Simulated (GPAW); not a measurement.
# KZnF3 (Pm-3m): the Zn K absorption edge

What does one-electron theory with a core hole give for the Zn K edge of KZnF3 (Pm-3m)?

Program: GPAW 26.7.0. Level of theory: X-ray absorption from dipole matrix elements to empty bands, plane-wave PAW RPBE. Results are calculated unless marked as measured.

### 1. Set-up

Symmetry: Pm-3m, No. 221, cubic system. The conventional cell has a = 4.050 Å, b = 4.050 Å, c = 4.050 Å, α = 90.00°, β = 90.00°, γ = 90.00°. Nearest to Zn lie 6 F at 2.02 Å. Nearest to K lie 12 F at 2.86 Å. F has 2 Zn at 2.02 Å and 4 K at 2.86 Å nearest. Farther neighbours and most contacts between anions are not listed.

Coordinates:

```cif
data_structure
_symmetry_space_group_name_H-M 'P 1'
_symmetry_Int_Tables_number 1
_cell_length_a 4.0500
_cell_length_b 4.0500
_cell_length_c 4.0500
_cell_angle_alpha 90.000
_cell_angle_beta 90.000
_cell_angle_gamma 90.000
_cell_volume 66.43
loop_
_atom_site_label
_atom_site_type_symbol
_atom_site_fract_x
_atom_site_fract_y
_atom_site_fract_z
_atom_site_occupancy
Zn1 Zn 0.50000 0.50000 0.50000 1
K2 K 0.00000 0.00000 0.00000 1
F3 F 0.50000 0.00000 0.50000 1
F4 F 0.00000 0.50000 0.50000 1
F5 F 0.50000 0.50000 0.00000 1
```

### 2. The field without a hole

A plain self-consistent run shows whether there is a gap, which decides the set-up of the core-hole run.

Contents of scf.py:

```python
import numpy as np
from ase import Atoms
from ase.parallel import parprint, paropen
from gpaw import GPAW, PW, FermiDirac, Mixer, MixerDif, setup_paths
from gpaw.test import gen
setup_paths.insert(0, '.')
gen('Zn', name='nch1s', xcname='RPBE', corehole=(1, 0, 0), write_xml=True)
from gpaw.mpi import world
world.barrier()

atoms = Atoms('ZnKF3',
    cell=[[4.05, 0, 0],
     [0, 4.05, 0],
     [0, 0, 4.05]],
    scaled_positions=[[0.5, 0.5, 0.5],
     [0, 0, 0],
     [0.5, 0, 0.5],
     [0, 0.5, 0.5],
     [0.5, 0.5, 0]],
    pbc=True)
atoms.calc = calc = GPAW(legacy_gpaw=True, mode=PW(500), xc='RPBE', setups={0: 'nch1s'},
    kpts={'size': (6, 6, 6), 'gamma': True}, occupations=FermiDirac(0.05),
    charge=0, mixer=Mixer(0.1, 5, 50), maxiter=150,
    convergence={'density': 0.0001}, txt='scf.txt')
energy = atoms.get_potential_energy() + calc.get_reference_energy()
ef = calc.get_fermi_level()
out = dict(energy=energy, fermi=ef, forces=atoms.get_forces().tolist())
parprint(f'all-electron energy {energy:.4f} eV, Fermi level {ef:.4f} eV')
ev = np.array([[calc.get_eigenvalues(k, s) for k in range(len(calc.get_ibz_k_points()))] for s in range(calc.get_number_of_spins())])
out['homo'], out['lumo'], out['counts'] = ev[ev < ef].max(), ev[ev > ef].min(), sorted(set((ev < ef).sum((0, 2)).tolist()))
out['filled'] = (ev[:, 0] < ef).sum(1).tolist()
import json
with paropen('out.json', 'w') as f:
    json.dump(out, f)
```

Run with:

```
> OMP_NUM_THREADS=1 mpirun -n 4 gpaw python scf.py
```

Numbers of over 12 decimals in the logs are rounded to 6 here.

Output:

```text
Input parameters:
  convergence: {density: 0.0001}
  kpts: {gamma: True,
         size: (6, 6, 6)}
  maxiter: 150
  mixer: {backend: pulay,
          beta: 0.1,
          method: separate,
          nmaxold: 5,
          weight: 50}
  mode: {ecut: 500.0,
         name: pw}
  occupations: {fixmagmom: False,
                name: fermi-dirac,
                width: 0.05}
  setups: {0: nch1s}
  xc: RPBE

Initialize ...

[... PAW data sets ...]

Reference energy: -73402.969259  # eV

Spin-paired calculation

[... convergence settings ...]
Symmetries present (total): 48
  [... symmetry matrices ...]

216 k-points: 6 x 6 x 6 Monkhorst-Pack grid + [1/12,1/12,1/12]
20 k-points in the irreducible part of the Brillouin zone
       k-points in crystal coordinates                weights
   0:     0.00000000    0.00000000    0.00000000          1/216
   1:     0.16666667    0.00000000    0.00000000          6/216
   2:     0.16666667    0.16666667    0.00000000         12/216
   3:     0.16666667    0.16666667    0.16666667          8/216
   4:     0.33333333    0.00000000    0.00000000          6/216
   5:     0.33333333    0.16666667    0.00000000         24/216
   6:     0.33333333    0.16666667    0.16666667         24/216
   7:     0.33333333    0.33333333    0.00000000         12/216
   8:     0.33333333    0.33333333    0.16666667         24/216
   9:     0.33333333    0.33333333    0.33333333          8/216
          ...
  19:     0.50000000    0.50000000    0.50000000          1/216

Wave functions: Plane wave expansion
  Cutoff energy: 500.000 eV
  Number of coefficients (min, max): 1640, 1743
  Pulay-stress correction: 0.000000 eV/Ang^3 (de/decut=0.000000)
  Using FFTW library
  Wavefunction extrapolation:
    Improved wavefunction reuse through dual PAW basis

Occupation numbers: Fermi-Dirac:
  width: 0.0500  # eV

Eigensolver
   Davidson(niter=2)

Densities:
  Coarse grid: 21*21*21 grid
  Fine grid: 42*42*42 grid
  Total Charge: 0.000000

Density mixing:
  Method: separate
  Backend: pulay
  Linear mixing parameter: 0.1
  old densities: 5
  Width of damping distribution: 1.1
  Damping of long wavelength oscillations: 50

[... Hamiltonian set-up ...]
Number of atoms: 5
Number of atomic orbitals: 26
Number of bands in calculation: 26
Number of valence electrons: 42
Bands to converge: occupied

... initialized

Initializing position-dependent things.

Density initialized from atomic densities
Creating initial wave functions:
  26 bands from LCAO basis set

Positions:
   0 Zn     2.025000    2.025000    2.025000    ( 0.0000,  0.0000,  0.0000)
   1 K      0.000000    0.000000    0.000000    ( 0.0000,  0.0000,  0.0000)
   2 F      2.025000    0.000000    2.025000    ( 0.0000,  0.0000,  0.0000)
   3 F      0.000000    2.025000    2.025000    ( 0.0000,  0.0000,  0.0000)
   4 F      2.025000    2.025000    0.000000    ( 0.0000,  0.0000,  0.0000)

Unit cell:
           periodic     x           y           z      points  spacing
  1. axis:    yes    4.050000    0.000000    0.000000    21     0.1929
  2. axis:    yes    0.000000    4.050000    0.000000    21     0.1929
  3. axis:    yes    0.000000    0.000000    4.050000    21     0.1929

  Lengths:   4.050000   4.050000   4.050000
  Angles:   90.000000  90.000000  90.000000

Effective grid spacing dv^(1/3) = 0.1929

iter:   1   -20.034838
iter:   2   -19.358391   -0.83  -1.20
iter:   3   -18.603250   -0.57  -1.29
iter:   4   -18.948813   -0.61  -1.53
iter:   5   -18.640635   -1.41  -1.73
iter:   6   -18.643815   -2.50  -2.53
iter:   7   -18.645467c  -3.38  -2.68
iter:   8   -18.643629c  -3.20  -2.70
iter:   9   -18.643577c  -4.50  -3.42
iter:  10   -18.643464c  -4.38  -3.38
iter:  11   -18.643456c  -5.16  -3.97
iter:  12   -18.643456c  -5.39  -4.19c
iter:  13   -18.643457c  -5.52  -4.29c
iter:  14   -18.643458c  -5.66  -4.36c
iter:  15   -18.643458c  -5.79  -4.52c
iter:  16   -18.643458c  -5.93  -4.86c
iter:  17   -18.643458c  -6.05  -4.92c
iter:  18   -18.643458c  -6.19  -5.04c
[...]
iter:  26   -18.643458c  -7.11  -6.86c
iter:  27   -18.643458c  -7.22  -6.88c
iter:  28   -18.643458c  -7.33  -6.92c
iter:  29   -18.643458c  -7.43c -6.83c

Converged after 29 iterations.

Dipole moment: (-0.000000, -0.000000, -0.000000) |e|*Ang

Energy contributions relative to reference atoms: (reference = -73402.969259)

Kinetic:        +45.071967
Potential:      -38.331723
External:        +0.000000
XC:             -25.433007
Entropy (-ST):   -0.000000
Local:           +0.049304
SIC:             +0.000000
--------------------------
Free energy:    -18.643458
Extrapolated:   -18.643458

Showing only first 2 kpts
 Kpt  Band  Eigenvalues  Occupancy
  0    19      0.14626    2.00000
  0    20      0.14632    2.00000
  0    21      6.00370    0.00000
  0    22     11.71703    0.00000

  1    19      0.16532    2.00000
  1    20      0.16537    2.00000
  1    21      6.53273    0.00000
  1    22     11.09225    0.00000

Fermi level: 3.70503

Gap: 4.007 eV
Transition (v -> c):
  (s=0, k=19, n=20, [0.50, 0.50, 0.50]) -> (s=0, k=0, n=21, [0.00, 0.00, 0.00])
Direct/indirect transitions are different
Direct gap: 5.857 eV
Transition at: (s=0, k=0, n=20, [0.00, 0.00, 0.00])

Forces in eV/Ang:
  0 Zn    0.00000    0.00000    0.00000
  1 K    -0.00000   -0.00000   -0.00000
  2 F    -0.00000    0.00000    0.00000
  3 F    -0.00000   -0.00000   -0.00000
  4 F     0.00000   -0.00000    0.00000
Scalar-relativistic atomic RPBE calculation for Zn (Zinc, Z=30)
Core hole in 1s state (1s occupation: 2.0)
600 radial gridpoints.
|------------------------------------------------|
|------------------------------------------------|
[... the atom generator's iteration count ...]

Energy contributions:
-------------------------
Kinetic:    +1823.839109
XC:           -71.722524
Potential:  -3547.949819
-------------------------
Total:      -1795.833234

state      eigenvalue         ekin         rmax
-----------------------------------------------
1s^2.0 :  -349.923828   451.104938        0.033
2s^2.0 :   -42.559235    85.500333        0.189
2p^6.0 :   -36.894124    83.254822        0.152
3s^2.0 :    -4.750190    18.915956        0.588
3p^6.0 :    -3.065319    16.676486        0.592
3d^10.0:    -0.370361    11.039545        0.567
4s^2.0 :    -0.216157     1.406680        2.098
4p^0.0 :    -0.040984     0.484151        3.117
-----------------------------------------------
(units: Bohr and Hartree)

Generating PAW setup
Kinetic energy of the core from tauc = 1728.156113635858
Cutoffs:
rc(s)=2.430
rc(p)=2.400
rc(d)=2.230
rc(vbar)=2.260
rc(comp)=2.200
rc(nct)=2.430

Kinetic energy of the core states: 1710.630296
Charge: 0.0
Core electrons: 18.0
Valence electrons: 12.0
Pseudo-core charge: 0.103674
Shape function alpha=2.066
Pseudo-electron charge 3.879863
state    eigenvalue         norm
--------------------------------
4s(2) :    -0.216157     1.122832
*s    :     0.783843
4p(0) :    -0.040984     1.006771
*p    :     0.959016
3d(10):    -0.370361     0.153052
*d    :     0.629639
--------------------------------

Diagonalizing with gridspacing h=0.050

state   all-electron     PAW
-------------------------------
4s:      -0.216157    -0.216323
4p:      -0.040984    -0.041009
3d:      -0.370361    -0.371074
*f:                    0.071175
-------------------------------
all-electron energy -73421.6127 eV, Fermi level 3.7050 eV
```

The job ended after 12 s (4 MPI ranks of Arm Neoverse V2, shared host; peak memory 0.18 GiB; 47 s of CPU time).

The mesh shows a gap of 4.01 eV, so the hole is first treated in a charged cell, without the excited electron.

### 3. Spectrum without a core hole, Zn atom 1

Without a hole the spectrum is the empty density of states of the right symmetry on the absorber, weighted by matrix elements. It needs only the small cell and serves as the baseline. The data set with a hole of occupation 0 only carries the core orbital.

The absorber has 6 F at 2.02 Å (octahedral, site symmetry m-3m).

Contents of xas.py:

```python
import numpy as np
from ase import Atoms
from ase.parallel import parprint, paropen
from gpaw import GPAW, PW, FermiDirac, Mixer, MixerDif, setup_paths
from gpaw.test import gen
setup_paths.insert(0, '.')
gen('Zn', name='nch1s', xcname='RPBE', corehole=(1, 0, 0), write_xml=True)
from gpaw.mpi import world
world.barrier()

atoms = Atoms('ZnKF3',
    cell=[[4.05, 0, 0],
     [0, 4.05, 0],
     [0, 0, 4.05]],
    scaled_positions=[[0.5, 0.5, 0.5],
     [0, 0, 0],
     [0.5, 0, 0.5],
     [0, 0.5, 0.5],
     [0.5, 0.5, 0]],
    pbc=True)
atoms.calc = calc = GPAW(legacy_gpaw=True, mode=PW(500), xc='RPBE', setups={0: 'nch1s'},
    kpts={'size': (6, 6, 6), 'gamma': True}, occupations=FermiDirac(0.02),
    charge=0, mixer=Mixer(0.1, 5, 50), maxiter=150,
    convergence={'density': 0.0001}, txt='scf.txt')
energy = atoms.get_potential_energy() + calc.get_reference_energy()
ef = calc.get_fermi_level()
out = dict(energy=energy, fermi=ef, forces=atoms.get_forces().tolist())
parprint(f'all-electron energy {energy:.4f} eV, Fermi level {ef:.4f} eV')
ev = np.array([[calc.get_eigenvalues(k, s) for k in range(len(calc.get_ibz_k_points()))] for s in range(calc.get_number_of_spins())])
out['homo'], out['lumo'], out['counts'] = ev[ev < ef].max(), ev[ev > ef].min(), sorted(set((ev < ef).sum((0, 2)).tolist()))
out['filled'] = (ev[:, 0] < ef).sum(1).tolist()

from ase.units import Ha
from gpaw.xas import dipole_matrix_elements
nb = int(calc.get_number_of_electrons() / 2) + 43
top, nb = nb, nb + 8 + nb // 12
nscf = calc.fixed_density(kpts={'size': (5, 5, 5), 'gamma': True}, nbands=nb,
    convergence={'bands': top, 'eigenstates': 1e-5}, maxiter=60, txt='nscf.txt')
cell = atoms.cell.array
ops = [cell.T @ U.T @ np.linalg.inv(cell.T) for U in nscf.wfs.kd.symmetry.op_scc]
filled = [21]  # bands filled in the ground state, by spin
E = np.arange(-25, 34, 0.1)
fwhm = np.interp(E, [4, 25], [1.67, 3.5])
Y, X, zero, highest = 0, 0, 1e9, 1e9
for spin in range(nscf.get_number_of_spins()):
    wfs = nscf.wfs
    A = dipole_matrix_elements(wfs.setups[0])
    eps = np.zeros((wfs.kd.nibzkpts, nb))
    d = np.zeros((3, A.shape[1], wfs.kd.nibzkpts, nb), complex)
    for kpt in wfs.kpt_u:
        if kpt.s == spin and 0 in kpt.P_ani:
            eps[kpt.k] = kpt.eps_n * Ha
            d[:, :, kpt.k] = (kpt.weight * wfs.nspins / 2) ** 0.5 * np.inner(A, kpt.P_ani[0])
    world.sum(eps)
    world.sum(d)
    T = np.einsum('amkn,bmkn->abkn', d, d.conj()).real
    T = sum(np.einsum('ai,ijkn,bj->abkn', R, T, R) for R in ops) / len(ops)
    empty = np.ones_like(eps, bool) & (np.arange(nb) >= filled[spin])
    zero, highest = min(zero, eps[empty].min()), min(highest, eps[:, top - 1].min())
    lines = [(eps, T, empty)] if spin == 0 else lines + [(eps, T, empty)]
for eps, T, empty in lines:
    f = np.einsum('aakn->akn', T).reshape(3, -1)
    x = eps.ravel() - zero
    w = np.interp(x, E, fwhm) / 2.35482
    g = np.exp(-0.5 * ((E[:, None] - x) / w) ** 2) / (w * (2 * np.pi) ** 0.5)
    Y = Y + (f * empty.ravel()) @ g.T
    X = X + (f * ~empty.ravel()) @ g.T
out.update(E=E.round(2).tolist(), xas=Y.tolist(), xes=X.tolist(), zero=zero, valid=highest - zero, nk=len(eps), nb=nb)
for i in range(0, len(E), 10):
    parprint(f'{E[i]:7.2f}', *(f'{v:10.3e}' for v in Y[:, i]))
import json
with paropen('out.json', 'w') as f:
    json.dump(out, f)
```

Run with:

```
> OMP_NUM_THREADS=1 mpirun -n 4 gpaw python xas.py
```

Output:

```text
Input parameters:
  convergence: {density: 0.0001}
  kpts: {gamma: True,
         size: (6, 6, 6)}
  maxiter: 150
  mixer: {backend: pulay,
          beta: 0.1,
          method: separate,
          nmaxold: 5,
          weight: 50}
  mode: {ecut: 500.0,
         name: pw}
  occupations: {fixmagmom: False,
                name: fermi-dirac,
                width: 0.02}
  setups: {0: nch1s}
  xc: RPBE

Initialize ...

[...]
*d    :     0.629639
--------------------------------

Diagonalizing with gridspacing h=0.050

state   all-electron     PAW
-------------------------------
4s:      -0.216157    -0.216323
4p:      -0.040984    -0.041009
3d:      -0.370361    -0.371074
*f:                    0.071175
-------------------------------
all-electron energy -73421.6127 eV, Fermi level 3.7050 eV
[...]
32.00  1.166e-07  1.166e-07  1.166e-07
  33.00  1.226e-07  1.226e-07  1.226e-07
[key lines of the parts left out:]
Converged after 29 iterations.
Dipole moment: (-0.000000, -0.000000, -0.000000) |e|*Ang
Free energy:    -18.643458
Fermi level: 3.70503
```

Wall time 19 s (4 MPI ranks); peak memory 0.2 GiB; 76 s of CPU time.

The Zn K spectrum, Zn atom 1, no core hole (energy from the lowest empty level; intensity scaled to a mean of 1 over the first 20 eV):

```tsv
E (eV)	intensity
-2.00	0.00
-1.25	0.00
-0.50	0.00
0.25	0.01
1.00	0.03
1.75	0.06
2.50	0.11
3.25	0.18
4.00	0.28
4.75	0.49
5.50	0.69
6.25	0.69
7.00	0.60
7.75	0.69
8.50	1.19
9.25	1.98
10.00	2.76
10.75	3.14
11.50	2.83
12.25	2.07
13.00	1.41
13.75	0.95
14.50	0.61
15.25	0.45
16.00	0.51
16.75	0.75
17.50	1.02
18.25	1.15
19.00	1.10
19.75	0.93
20.50	0.78
21.25	0.74
22.00	0.85
22.75	1.02
23.50	1.14
24.25	1.14
25.00	1.03
25.75	0.88
26.50	0.73
27.25	0.61
28.00	0.50
28.75	0.43
29.50	0.41
30.25	0.45
31.00	0.53
31.75	0.63
```

Main maxima below 30 eV (height): 5.8 eV (0.72), 10.8 eV (3.15), 18.4 eV (1.15) and 23.8 eV (1.16). A K edge sees empty p states on the absorber.

The same matrix elements for filled bands give the Zn K emission of Zn atom 1 (ground-state approximation; energy from the lowest empty level, largest value 1):

```tsv
E (eV)	emission
-24.00	0.03
-23.25	0.00
-22.50	0.00
-21.75	0.00
-21.00	0.00
-20.25	0.00
-19.50	0.00
-18.75	0.00
-18.00	0.00
-17.25	0.00
-16.50	0.00
-15.75	0.00
-15.00	0.00
-14.25	0.00
-13.50	0.00
-12.75	0.00
-12.00	0.00
-11.25	0.01
-10.50	0.06
-9.75	0.28
-9.00	0.75
-8.25	1.00
-7.50	0.73
-6.75	0.43
-6.00	0.36
-5.25	0.31
-4.50	0.19
-3.75	0.06
-3.00	0.01
-2.25	0.00
-1.50	0.00
-0.75	0.00
0.00	0.00
0.75	0.00
1.50	0.00
2.25	0.00
3.00	0.00
```

Emission maxima: -8.2 eV (1.00).

### 4. Supercell without a hole, the energy reference

The photon energy needs a difference of total energies, so the cell and mesh of the coming hole run are first run without a hole.

scf.py: that of step 2 with these lines changed.

```diff
@@ -10,14 +10,29 @@
 
-atoms = Atoms('ZnKF3',
-    cell=[[4.05, 0, 0],
-     [0, 4.05, 0],
-     [0, 0, 4.05]],
-    scaled_positions=[[0.5, 0.5, 0.5],
+atoms = Atoms('Zn4K4F12',
+    cell=[[4.05, 4.05, 4.05],
+     [-4.05, 4.05, -4.05],
+     [-4.05, -4.05, 4.05]],
+    scaled_positions=[[0.5, 0, 0],
+     [0.5, 0.5, 0.5],
+     [0, 0, 0.5],
+     [0, 0.5, 0],
      [0, 0, 0],
+     [0, 0.5, 0.5],
      [0.5, 0, 0.5],
-     [0, 0.5, 0.5],
-     [0.5, 0.5, 0]],
+     [0.5, 0.5, 0],
+     [0.25, 0.75, 0],
+     [0.25, 0.25, 0.5],
+     [0.75, 0.75, 0.5],
+     [0.75, 0.25, 0],
+     [0.5, 0.25, 0.25],
+     [0.5, 0.75, 0.75],
+     [0, 0.25, 0.75],
+     [0, 0.75, 0.25],
+     [0.25, 0, 0.75],
+     [0.25, 0.5, 0.25],
+     [0.75, 0, 0.25],
+     [0.75, 0.5, 0.75]],
     pbc=True)
 atoms.calc = calc = GPAW(legacy_gpaw=True, mode=PW(500), xc='RPBE', setups={0: 'nch1s'},
-    kpts={'size': (6, 6, 6), 'gamma': True}, occupations=FermiDirac(0.05),
+    kpts={'size': (3, 3, 3), 'gamma': True}, occupations=FermiDirac(0.02),
     charge=0, mixer=Mixer(0.1, 5, 50), maxiter=150,
```

Run with:

```
> OMP_NUM_THREADS=1 mpirun -n 4 gpaw python scf.py
```

Output:

```text
Input parameters:
  convergence: {density: 0.0001}
  kpts: {gamma: True,
         size: (3, 3, 3)}
  maxiter: 150
  mixer: {backend: pulay,
          beta: 0.1,
          method: separate,
          nmaxold: 5,
          weight: 50}
  mode: {ecut: 500.0,
         name: pw}
  occupations: {fixmagmom: False,
                name: fermi-dirac,
                width: 0.02}
  setups: {0: nch1s}
  xc: RPBE

Initialize ...

[...]
*s    :     0.783843
4p(0) :    -0.040984     1.006771
*p    :     0.959016
3d(10):    -0.370361     0.153052
*d    :     0.629639
--------------------------------

Diagonalizing with gridspacing h=0.050

state   all-electron     PAW
-------------------------------
4s:      -0.216157    -0.216323
4p:      -0.040984    -0.041009
3d:      -0.370361    -0.371074
*f:                    0.071175
-------------------------------
all-electron energy -293686.4439 eV, Fermi level 3.7060 eV
[key lines of the parts left out:]
Converged after 26 iterations.
Dipole moment: (-0.000000, -0.000000, -0.000000) |e|*Ang
Free energy:    -74.569255
Fermi level: 3.70600
```

Wall time 71 s (4 MPI ranks); peak memory 0.31 GiB.

Reference energy: -293686.444 eV with the cores included.

(Continued in part 2 of 3.)

[Banner, clock and machine lines of the logs are left out without a mark of their own.]

[Logs are printed without paths, hosts, clocks, repeated set-up lines and the standing remarks that a program may print on its own settings, such as how far it seeks lower states.]

[Hosts, paths, dates, database ids (printed as entryN), source tags and the programs' standing remarks are cut or masked in the printed files.]

[Lists of maxima count a maximum above −3 eV only where it reaches 4 % of the highest in the window and stands out from its surroundings by 2 % of it (1.5 % where it reaches 55 %); shoulders and weaker maxima are passed over, and of the rest the first, up to two pre-edge ones and the few strongest are named.]
